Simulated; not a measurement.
# The 1T-ZrS2 bilayer (AA) between two gates, part 2 of 3

Wanted: Fermi level and gate voltage of the 1T-ZrS2 bilayer (AA) as it is charged.

Plane-wave DFT, PBE-D3(BJ), built-in PAW.

So far. Step 2 (Relaxing the slab): The lattice constant a goes from 3.680 to 3.641 Å.

## 3. Gated layer, added electrons 0, start network

The slab is cut off from its images along the normal. A charged sheet stands for each gate, the layer takes the opposite charge, and a barrier ahead of the sheet keeps electrons from leaking to it. The uncharged case sets the zero; a dense mesh is needed because few carriers fill a small part of the zone.

The cell differs from the one that the last finished run ended in (c 49.602 → 47.969 Å).

Contents of input.yaml:

```yaml
crystal:
  lattice:
    - [3.6408520221, 0.0, 0.0]
    - [-1.8204260111, 3.1530703426, 0.0]
    - [0.0, 0.0, 47.968657843]
  atoms:
    - { symbol: S, position: [0.6666666667, 0.3333333333, 0.4096424808] }
    - { symbol: Zr, position: [0.0, 0.0, 0.4401171303] }
    - { symbol: S, position: [0.3333333333, 0.6666666667, 0.4705352223] }
    - { symbol: S, position: [0.6666666667, 0.3333333333, 0.5294647777] }
    - { symbol: Zr, position: [0.0, 0.0, 0.5598828697] }
    - { symbol: S, position: [0.3333333333, 0.6666666667, 0.5903575192] }
  periodic: [true, true, false]
  symmetry: { detect: true }
kpoints:
  mp_grid: { grid: [48, 48, 1] }
  band_path:
    path: [[0, 0, 0], [0.5, 0, 0], [0.33333333, 0.33333333, 0], [0, 0, 0]]
    npoints: 16
hamiltonian:
  xc: pbe
  dispersion: d3bj
scf:
  occupations: { method: fermi_dirac, width: 0.02585 }
  convergence: { dr2_threshold: 1.0e-10 }
output:
  forces: true
  eigenvalues: true
  dos: { projected: true, e_range: [-3, 3], de: 0.01 }
  write_potential: true
  write_density: true
  volumetric_format: npy
  elf: true
external_charges:
  - { charge: 0, barrier: 10, axis: 3, height: 31.819, sigma: 0.25 }
  - { charge: 0, barrier: 10, axis: 3, height: 16.15, sigma: 0.25 }
```

The run is started by

```sh
$ dft run input.yaml --threads 4 --pin off --max-ram 16384MiB --backend cpu --events-out ev --progress --plain --runs-dir out
```

Numbers of over 12 decimals in the logs are rounded to 6 here.

Output:

```text
[...]
Crystal: 6 atoms, lattice volume = 550.674 Å³
Basis set: ecut = 420 eV, 10625 PW (Γ), exchange–correlation on 50×50×648 points (8 copies of the dense FFT grid, shifted against one another)
Bands: 30, of which v1, the nominal top of the filled ones, is band 24 counted from 1 (23 counted from 0)
Symmetry: 6 space group operations
k-points: 217 of 2304 (time reversal used)
[...]
SCF iter   1: F=—  HF=-11987.026287 eV  |F-HF|=—  |Δ(HF+E_count)|=         —  Δρ=9.26e-4  dr2=3.15e-2  ethr=1.77e-3  ⟨swp⟩=13.6  Hψ=50716  notcnv=0
[...]
SCF iter  12: F=-11987.025900 eV  HF=-11987.025900 eV  |F-HF|=3.46e-11  |Δ(HF+E_count)|=  6.91e-11  Δρ=5.31e-8  dr2=3.42e-11  ethr=1.00e-12  ⟨swp⟩=18.3  Hψ=62295  notcnv=0
SCF 1 converged in 12 iterations: F = -11987.025900 eV  dr2 = 3.42e-11
[...]
NSCF: frozen V_eff on 49 k-points
[...]
SCF converged after 12 iterations
Free energy (F): -11987.025900 eV
[...]
Internal energy: -11987.025900 eV  (E = F + TS)
E sigma→0 (E₀):  -11987.025900 eV
Fermi energy:    -5.873969 eV
[...]
--- Forces (eV/Å), atoms and charges each counted from 1 ---
  atom   1  S      0.00000000     0.00000000     0.00418519
  atom   2  Zr    -0.00000000     0.00000000     0.00339924
  atom   3  S     -0.00000000     0.00000000    -0.00108762
  atom   4  S      0.00000000     0.00000000     0.00108312
  atom   5  Zr     0.00000000     0.00000000    -0.00339568
  atom   6  S     -0.00000000     0.00000000    -0.00418109
  external charge   1     0.00000000     0.00000000     0.00383624
  external charge   2     0.00000000     0.00000000    -0.00384035
  max |Σ_I F_I| component, the external charges' with the atoms': 9.57e-7 eV/Å
--- Band table (eV; the first three rows and the last of 217) ---
  k-point 0: bands = [... 20 lower, -6.4605, -6.4605, -6.3637, -6.3637, -4.7201, -4.7201, -4.6954, -4.6954, ... 2 higher]
  k-point 1: bands = [... 20 lower, -6.4920, -6.4763, -6.3979, -6.3781, -4.7124, -4.7026, -4.6863, -4.6768, ... 2 higher]
  k-point 2: bands = [... 20 lower, -6.5711, -6.5212, -6.4938, -6.4194, -4.6934, -4.6639, -4.6517, -4.6240, ... 2 higher]
  k-point 216: bands = [... 20 lower, -8.1796, -8.1619, -8.1619, -7.8247, -3.9691, -3.9055, -3.3290, -3.3290, ... 2 higher]
```

Run time: 2.8 min. Hardware: 4 threads of Arm Neoverse V1, shared host; peak memory 2.7 GiB.

The column dr2 measures how far the density is from self-consistency, as an energy; F and HF (Harris–Foulkes) agree once it is small.

Numbers from this step:

```yaml
gap_on_the_k_mesh: 1.010 eV
gap_along_the_path: 1.010 eV
smallest_direct_gap_along_the_path: 1.644 eV
gap_the_smaller_of_path_and_mesh: 1.010 eV
potential_beyond_the_upper_barrier_and_gate_less_the_barrier_from_the_fermi_level: 5.874 eV
```

Running mean over a fixed 2.5 Å (it still follows the layers) of the planar mean; beyond a gate it holds the 10 eV model barrier. The electron's electrostatic potential energy less the Fermi level by z:

```tsv
z (Å)	electron's electrostatic potential energy less the Fermi level (eV)
4	15.9
5	15.9
6	15.9
7	15.9
8	15.9
9	15.9
10	15.9
11	15.9
12	15.9
13	15.9
14	15.9
15	15.2
16	11.5
17	7.46
18	4.51
19	0.116
20	-6.18
21	-8.80
22	-7.52
23	-1.16
24	1.29
25	-1.30
26	-7.67
27	-8.79
28	-5.96
29	0.264
30	4.62
31	7.59
32	11.6
33	15.3
34	15.9
35	15.9
36	15.9
37	15.9
38	15.9
39	15.9
40	15.9
41	15.9
42	15.9
43	15.9
44	15.9
```

The density of states has structure finer than the step of the table below, so its rows give means over 0.1 eV, whole bins alone (the curve runs from -3 to 1.9 eV). Peaks (eV: height): -2.94: 17.6, -2.83: 13.8, -2.59: 12.5, -2.35: 8.89, -1.87: 8.73, -1.42: 9.16, -0.67: 9.82.

The density of states by energy, zero at the Fermi level of the run, which the smearing sets inside the gap; means over each step:

```tsv
energy (eV)	density of states (states/eV a cell)
-2.9	12.0
-2.8	10.3
-2.7	6.76
-2.6	10.1
-2.5	9.52
-2.4	4.58
-2.3	5.26
-2.2	2.75
-2.1	2.80
-2.0	4.87
-1.9	6.37
-1.8	6.01
-1.7	5.89
-1.6	7.13
-1.5	6.51
-1.4	7.33
-1.3	4.91
-1.2	4.28
-1.1	4.90
-1.0	2.21
-0.9	2.14
-0.8	2.23
-0.7	4.19
-0.6	0.533
-0.5	0.181
-0.4	0
-0.3	0
-0.2	0
-0.1	0
0.0	0
0.1	0
0.2	0
0.3	0
0.4	0
0.5	0.269
0.6	1.38
0.7	2.37
0.8	2.59
0.9	2.80
1.0	3.04
1.1	3.37
1.2	5.27
1.3	5.04
1.4	4.36
1.5	4.36
1.6	3.50
1.7	3.35
1.8	3.21
```

Projected DOS per atom over height of the atomic layer and energy from the Fermi level. Layers: S Zr S S Zr S from below.

Values in states/eV, 22 rows by 6 columns, each cell a mean:
```
0.16 1.25 0.15 0.15 1.25 0.16
0.19 1.52 0.18 0.18 1.52 0.19
0.23 1.90 0.22 0.22 1.90 0.23
0.20 1.50 0.20 0.20 1.50 0.20
0.16 1.02 0.17 0.17 1.02 0.16
0.12 0.74 0.11 0.11 0.74 0.12
0.01 0.06 0.01 0.01 0.06 0.01
0.00 0.00 0.00 0.00 0.00 0.00
0.00 0.00 0.00 0.00 0.00 0.00
0.00 0.00 0.00 0.00 0.00 0.00
0.02 0.00 0.02 0.02 0.00 0.02
0.55 0.05 0.51 0.51 0.05 0.55
0.50 0.08 0.50 0.50 0.08 0.50
0.97 0.15 0.98 0.98 0.15 0.97
1.30 0.27 1.33 1.33 0.27 1.30
1.54 0.35 1.46 1.46 0.35 1.54
1.39 0.34 1.33 1.33 0.34 1.39
1.07 0.29 0.85 0.85 0.29 1.07
0.68 0.37 0.78 0.78 0.37 0.68
1.46 0.78 1.35 1.35 0.78 1.46
1.52 0.95 1.65 1.65 0.95 1.52
2.11 1.98 2.09 2.09 1.99 2.11
```
Columns: height of the atomic layer (Å) from 19.6 to 28.3 (not evenly spaced); rows upwards: energy from the Fermi level (eV) from -2.98 to 1.87.

Electronic bands along the path, in eV, zero at the Fermi level of the run, which the smearing sets inside the gap:

```tsv
point	band 21	band 22	band 23	band 24	band 25	band 26	band 27	band 28
Γ	-0.59	-0.59	-0.49	-0.49	1.15	1.15	1.18	1.18
halfway	-1.46	-1.32	-1.19	-0.84	0.94	0.98	2.33	2.37
M	-2.02	-1.55	-1.40	-1.37	0.52	0.62	2.94	2.95
halfway	-2.48	-2.22	-1.88	-1.63	1.22	1.37	2.84	2.85
K	-2.31	-2.29	-2.29	-1.95	1.90	1.97	2.54	2.54
halfway	-2.08	-2.06	-1.11	-1.00	1.50	1.61	1.78	1.95
Γ	-0.59	-0.59	-0.49	-0.49	1.15	1.15	1.18	1.18
```

Valence density in the ca plane at fractional y = 0.000, with atoms of Zr within 0.2 Å of it. It is the smooth field of the valence electrons, not physical close to the nuclei.

Ten steps, logarithmic in the rise over the least value, from '0' (0.0 e/Å³) to '9' (3.9 e/Å³), each cell a mean:
```
00000000000000000011237999953210001124799985
00000000000000000012335898743221011234689864
00000000000000000123344565544321112344456544
00000000000000000124444433444432123444433344
00000000000000000134554333445442223455433345
00000000000000000134554333445432123455433344
00000000000000000123444444444432112344444444
00000000000000000012334677643321112234577754
00000000000000000011236999853211001224799974
00000000000000000001237999963110001124899985
```
Columns run along c (16.0 Å, from fractional 0.26 to 0.59 of the cell), rows up along a (3.6 Å). Atoms in or near the plane, at fractional coordinates: Zr at (0.44, 0.00), Zr at (0.56, 0.00).

Electrostatic potential energy in the ca plane at fractional y = 0.000, with atoms of Zr within 0.2 Å of it. With pseudopotentials it is smooth inside the atoms' cores, unlike the true potential.

Values in eV, 6 rows by 16 columns, each cell a mean:
```
 10  10  10   9   1   0  -1  -6 -47 -50  -7  -1  -1 -11 -58 -36
 10  10  10   9   1   0  -1  -4 -16 -17  -5  -1  -2  -6 -19 -13
 10  10  10   9   1   0  -1  -6  -6  -6  -6  -2  -3  -6  -6  -6
 10  10  10   9   1   0  -1  -6  -7  -7  -6  -2  -2  -6  -7  -7
 10  10  10   9   1   0  -1  -5 -25 -26  -5  -1  -1  -7 -31 -19
 10  10  10   9   1   0  -1  -7 -53 -56  -8  -1  -1 -12 -64 -42
```
Columns run along c (16.0 Å, from fractional 0.26 to 0.59 of the cell; values clipped at the 3rd and 97th percentile), rows up along a (3.6 Å). Atoms in or near the plane, at fractional coordinates: Zr at (0.44, 0.00), Zr at (0.56, 0.00).

ELF in the ca plane at fractional y = 0.000, with atoms of Zr within 0.2 Å of it. It is the smooth field of the valence electrons, not physical close to the nuclei.

Values, 6 rows by 16 columns, each cell a mean:
```
0.00 0.00 0.00 0.00 0.00 0.00 0.05 0.11 0.60 0.62 0.11 0.04 0.06 0.17 0.66 0.50
0.00 0.00 0.00 0.00 0.00 0.03 0.28 0.54 0.30 0.30 0.52 0.18 0.28 0.48 0.31 0.31
0.00 0.00 0.00 0.00 0.00 0.09 0.54 0.78 0.43 0.40 0.77 0.32 0.46 0.76 0.30 0.55
0.00 0.00 0.00 0.00 0.00 0.07 0.49 0.75 0.36 0.33 0.74 0.29 0.43 0.72 0.24 0.47
0.00 0.00 0.00 0.00 0.00 0.01 0.18 0.38 0.40 0.42 0.36 0.12 0.20 0.33 0.49 0.34
0.00 0.00 0.00 0.00 0.00 0.00 0.03 0.07 0.58 0.59 0.08 0.02 0.04 0.16 0.56 0.53
```
Columns run along c (16.0 Å, from fractional 0.26 to 0.59 of the cell), rows up along a (3.6 Å). Atoms in or near the plane, at fractional coordinates: Zr at (0.44, 0.00), Zr at (0.56, 0.00).

The gap, the smaller of path and mesh, is 1.010 eV.

## 4. Gated layer, added electrons 1×10¹³ per cm²

input.yaml: that of step 3 with these lines changed.

```diff
@@ -14,2 +14,3 @@
   symmetry: { detect: true }
+total_charge: -0.01148
 kpoints:
@@ -28,3 +29,2 @@
   eigenvalues: true
-  dos: { projected: true, e_range: [-3, 3], de: 0.01 }
   write_potential: true
@@ -32,5 +32,6 @@
   volumetric_format: npy
-  elf: true
 external_charges:
   - { charge: 0, barrier: 10, axis: 3, height: 31.819, sigma: 0.25 }
+  - { charge: 0.00574, axis: 3, height: 33.319, sigma: 0.5 }
   - { charge: 0, barrier: 10, axis: 3, height: 16.15, sigma: 0.25 }
+  - { charge: 0.00574, axis: 3, height: 14.65, sigma: 0.5 }
```

Output:

```text
[...]
Crystal: 6 atoms, lattice volume = 550.674 Å³
Basis set: ecut = 420 eV, 10625 PW (Γ), exchange–correlation on 50×50×648 points (8 copies of the dense FFT grid, shifted against one another)
Bands: 31, of which v1, the nominal top of the filled ones, is band 24 counted from 1 (23 counted from 0)
Symmetry: 6 space group operations
k-points: 217 of 2304 (time reversal used)
[...]
SCF iter   1: F=—  HF=-11988.698812 eV  |F-HF|=—  |Δ(HF+E_count)|=         —  Δρ=2.51e-2  dr2=5.50e0  ethr=3.10e-3  ⟨swp⟩=15.4  Hψ=56648  notcnv=0
[...]
SCF iter  14: F=-11987.085929 eV  HF=-11987.085929 eV  |F-HF|=1.37e-9  |Δ(HF+E_count)|=   1.80e-9  Δρ=8.67e-8  dr2=4.33e-11  ethr=1.00e-12  ⟨swp⟩=24.7  Hψ=62539  notcnv=0
SCF 1 converged in 14 iterations: F = -11987.085929 eV  dr2 = 4.33e-11
[...]
SCF converged after 14 iterations
Free energy (F): -11987.085929 eV
[...]
Internal energy: -11987.085032 eV  (E = F + TS)
E sigma→0 (E₀):  -11987.085480 eV
Entropy (-TS):   -0.000896 eV (-0.149 meV/atom)
Fermi energy:    -5.004515 eV
[...]
--- Forces (eV/Å), atoms and charges each counted from 1 ---
  atom   1  S      0.00000000     0.00000000    -0.01274014
  atom   2  Zr    -0.00000000    -0.00000000     0.02217557
  atom   3  S     -0.00000000    -0.00000000    -0.00287716
  atom   4  S      0.00000000     0.00000000     0.00287358
  atom   5  Zr     0.00000000     0.00000000    -0.02217438
  atom   6  S     -0.00000000     0.00000000     0.01274478
  external charge   1     0.00000000     0.00000000     0.00405811
  external charge   2     0.00000000     0.00000000    -0.00025958
  external charge   3     0.00000000     0.00000000    -0.00406240
  external charge   4     0.00000000     0.00000000     0.00025958
  max |Σ_I F_I| component, the external charges' with the atoms': 2.05e-6 eV/Å
--- Band table (eV; the first three rows and the last of 217) ---
  k-point 0: bands = [... 20 lower, -6.0941, -6.0941, -5.9974, -5.9974, -4.3502, -4.3502, -4.3256, -4.3256, ... 3 higher]
  k-point 1: bands = [... 20 lower, -6.1258, -6.1099, -6.0315, -6.0118, -4.3426, -4.3328, -4.3165, -4.3070, ... 3 higher]
  k-point 2: bands = [... 20 lower, -6.2058, -6.1547, -6.1274, -6.0530, -4.3237, -4.2942, -4.2820, -4.2542, ... 3 higher]
  k-point 216: bands = [... 20 lower, -7.8153, -7.7971, -7.7971, -7.4587, -3.5995, -3.5358, -2.9609, -2.9609, ... 3 higher]
```

It took 3.1 min on 4 threads; peak memory 2.7 GiB.

This step gave:

```yaml
energy_at_zero_smearing: -11987.0855 eV
potential_beyond_the_upper_barrier_and_gate_less_the_barrier_from_the_fermi_level: 5.005 eV
```

The electronic bands at the labelled points (eV, zero at the Fermi level):

```tsv
point	band 21	band 22	band 23	band 24	band 25	band 26	band 27	band 28
Γ	-1.09	-1.09	-0.99	-0.99	0.65	0.65	0.68	0.68
halfway	-1.96	-1.82	-1.70	-1.34	0.43	0.48	1.83	1.87
M	-2.53	-2.05	-1.91	-1.87	0.02	0.12	2.44	2.45
halfway	-2.98	-2.72	-2.39	-2.13	0.72	0.87	2.34	2.35
K	-2.81	-2.79	-2.79	-2.45	1.41	1.47	2.04	2.04
halfway	-2.59	-2.56	-1.61	-1.51	1.00	1.11	1.28	1.45
Γ	-1.09	-1.09	-0.99	-0.99	0.65	0.65	0.68	0.68
```

Against the uncharged case this takes +0.87 V.

## 5. Gated layer, added electrons 3×10¹³ per cm²

input.yaml: that of step 4 with these lines changed.

```diff
@@ -14,3 +14,3 @@
   symmetry: { detect: true }
-total_charge: -0.01148
+total_charge: -0.03444
 kpoints:
@@ -34,4 +34,4 @@
   - { charge: 0, barrier: 10, axis: 3, height: 31.819, sigma: 0.25 }
-  - { charge: 0.00574, axis: 3, height: 33.319, sigma: 0.5 }
+  - { charge: 0.01722, axis: 3, height: 33.319, sigma: 0.5 }
   - { charge: 0, barrier: 10, axis: 3, height: 16.15, sigma: 0.25 }
-  - { charge: 0.00574, axis: 3, height: 14.65, sigma: 0.5 }
+  - { charge: 0.01722, axis: 3, height: 14.65, sigma: 0.5 }
```

Output:

```text
[...]
Crystal: 6 atoms, lattice volume = 550.674 Å³
Basis set: ecut = 420 eV, 10625 PW (Γ), exchange–correlation on 50×50×648 points (8 copies of the dense FFT grid, shifted against one another)
Bands: 31, of which v1, the nominal top of the filled ones, is band 24 counted from 1 (23 counted from 0)
Symmetry: 6 space group operations
k-points: 217 of 2304 (time reversal used)
[...]
--- Band table (eV; the first three rows and the last of 217) ---
  k-point 0: bands = [... 20 lower, -5.3634, -5.3634, -5.2667, -5.2667, -3.6125, -3.6125, -3.5878, -3.5878, ... 3 higher]
  k-point 1: bands = [... 20 lower, -5.3953, -5.3791, -5.3008, -5.2810, -3.6049, -3.5951, -3.5788, -3.5693, ... 3 higher]
  k-point 2: bands = [... 20 lower, -5.4771, -5.4238, -5.3967, -5.3221, -3.5862, -3.5569, -3.5444, -3.5167, ... 3 higher]
  k-point 216: bands = [... 20 lower, -7.0886, -7.0683, -7.0683, -6.7286, -2.8620, -2.7983, -2.2266, -2.2266, ... 3 higher]
[key lines of the parts left out:]
SCF converged after 13 iterations
Free energy (F): -11987.193093 eV
Fermi energy:    -4.233631 eV
```

The job ended after 3 min (4 threads; peak memory 2.7 GiB).

The electronic bands at the labelled points (eV, zero at the Fermi level):

```tsv
point	band 21	band 22	band 23	band 24	band 25	band 26	band 27	band 28
Γ	-1.13	-1.13	-1.03	-1.03	0.62	0.62	0.65	0.65
halfway	-2.00	-1.86	-1.74	-1.39	0.40	0.44	1.80	1.84
M	-2.58	-2.09	-1.95	-1.91	-0.02	0.08	2.41	2.42
halfway	-3.02	-2.76	-2.43	-2.18	0.68	0.83	2.31	2.31
K	-2.85	-2.83	-2.83	-2.49	1.37	1.44	2.01	2.01
halfway	-2.63	-2.59	-1.66	-1.55	0.97	1.07	1.24	1.41
Γ	-1.13	-1.13	-1.03	-1.03	0.62	0.62	0.65	0.65
```

Against the uncharged case this takes +1.64 V.

## 6. Gated layer, added electrons 6×10¹³ per cm²

input.yaml: that of step 5 with these lines changed.

```diff
@@ -14,3 +14,3 @@
   symmetry: { detect: true }
-total_charge: -0.03444
+total_charge: -0.06888
 kpoints:
@@ -34,4 +34,4 @@
   - { charge: 0, barrier: 10, axis: 3, height: 31.819, sigma: 0.25 }
-  - { charge: 0.01722, axis: 3, height: 33.319, sigma: 0.5 }
+  - { charge: 0.03444, axis: 3, height: 33.319, sigma: 0.5 }
   - { charge: 0, barrier: 10, axis: 3, height: 16.15, sigma: 0.25 }
-  - { charge: 0.01722, axis: 3, height: 14.65, sigma: 0.5 }
+  - { charge: 0.03444, axis: 3, height: 14.65, sigma: 0.5 }
```

Output:

```text
[...]
Crystal: 6 atoms, lattice volume = 550.674 Å³
Basis set: ecut = 420 eV, 10625 PW (Γ), exchange–correlation on 50×50×648 points (8 copies of the dense FFT grid, shifted against one another)
Bands: 31, of which v1, the nominal top of the filled ones, is band 24 counted from 1 (23 counted from 0)
Symmetry: 6 space group operations
k-points: 217 of 2304 (time reversal used)
[...]
--- Band table (eV; the first three rows and the last of 217) ---
  k-point 0: bands = [... 20 lower, -4.2725, -4.2725, -4.1758, -4.1758, -2.5111, -2.5111, -2.4863, -2.4863, ... 3 higher]
  k-point 1: bands = [... 20 lower, -4.3046, -4.2882, -4.2098, -4.1900, -2.5036, -2.4937, -2.4775, -2.4679, ... 3 higher]
  k-point 2: bands = [... 20 lower, -4.3887, -4.3327, -4.3057, -4.2309, -2.4852, -2.4559, -2.4432, -2.4156, ... 3 higher]
  k-point 216: bands = [... 20 lower, -6.0035, -5.9778, -5.9778, -5.6382, -1.7611, -1.6973, -1.1305, -1.1305, ... 3 higher]
[key lines of the parts left out:]
SCF converged after 12 iterations
Free energy (F): -11987.323387 eV
Fermi energy:    -3.106168 eV
```

The job ended after 3 min (4 threads; peak memory 2.8 GiB; 12 min of CPU time).

Against the uncharged case this takes +2.77 V.

## 7. Gated layer, added electrons 10×10¹³ per cm²

input.yaml: that of step 6 with these lines changed.

```diff
@@ -14,3 +14,3 @@
   symmetry: { detect: true }
-total_charge: -0.06888
+total_charge: -0.114798
 kpoints:
@@ -34,4 +34,4 @@
   - { charge: 0, barrier: 10, axis: 3, height: 31.819, sigma: 0.25 }
-  - { charge: 0.03444, axis: 3, height: 33.319, sigma: 0.5 }
+  - { charge: 0.057399, axis: 3, height: 33.319, sigma: 0.5 }
   - { charge: 0, barrier: 10, axis: 3, height: 16.15, sigma: 0.25 }
-  - { charge: 0.03444, axis: 3, height: 14.65, sigma: 0.5 }
+  - { charge: 0.057399, axis: 3, height: 14.65, sigma: 0.5 }
```

Output:

```text
[...]
Crystal: 6 atoms, lattice volume = 550.674 Å³
Basis set: ecut = 420 eV, 10625 PW (Γ), exchange–correlation on 50×50×648 points (8 copies of the dense FFT grid, shifted against one another)
Bands: 31, of which v1, the nominal top of the filled ones, is band 24 counted from 1 (23 counted from 0)
Symmetry: 6 space group operations
k-points: 217 of 2304 (time reversal used)
[...]
--- Band table (eV; the first three rows and the last of 217) ---
  k-point 0: bands = [... 20 lower, -2.8286, -2.8286, -2.7318, -2.7318, -1.0531, -1.0531, -1.0283, -1.0283, ... 3 higher]
  k-point 1: bands = [... 20 lower, -2.8610, -2.8441, -2.7657, -2.7460, -1.0458, -1.0358, -1.0196, -1.0100, ... 3 higher]
  k-point 2: bands = [... 20 lower, -2.9475, -2.8884, -2.8616, -2.7865, -1.0277, -0.9986, -0.9856, -0.9580, ... 3 higher]
  k-point 216: bands = [... 20 lower, -4.5670, -4.5304, -4.5304, -4.1946, -0.3039, -0.2399, 0.3201, 0.3201, ... 3 higher]
[key lines of the parts left out:]
SCF converged after 12 iterations
Free energy (F): -11987.441298 eV
Fermi energy:    -1.624689 eV
```

Run time: 2.9 min. Hardware: 4 threads; peak memory 2.7 GiB.

Running mean over a fixed 2.5 Å (it still follows the layers) of the planar mean; beyond a gate it holds the 10 eV model barrier. Table of electron's electrostatic potential energy less the Fermi level by z:

```tsv
z (Å)	electron's electrostatic potential energy less the Fermi level (eV)
4	11.6
5	11.6
6	11.6
7	11.6
8	11.6
9	11.6
10	11.6
11	11.6
12	11.6
13	11.6
14	11.7
15	11.5
16	8.46
17	5.32
18	3.15
19	-0.737
20	-6.82
21	-9.39
22	-8.10
23	-1.73
24	0.721
25	-1.87
26	-8.24
27	-9.38
28	-6.61
29	-0.600
30	3.24
31	5.42
32	8.55
33	11.5
34	11.7
35	11.6
36	11.6
37	11.6
38	11.6
39	11.6
40	11.6
41	11.6
42	11.6
43	11.6
44	11.6
```

Against the uncharged case this takes +4.25 V.

[end of part 2 of 3]

[Logs are printed without paths, hosts, clocks, repeated set-up lines and the standing remarks that a program may print on its own settings, such as how far it seeks lower states.]

[Hosts, paths, dates, database ids (printed as entryN), source tags and the programs' standing remarks are cut or masked in the printed files.]

[Maps of the electrostatic potential energy from the program leave out the sawtooth potential of an applied field or a dipole correction, so their vacuum need not be flat; planar profiles and work functions include it.]
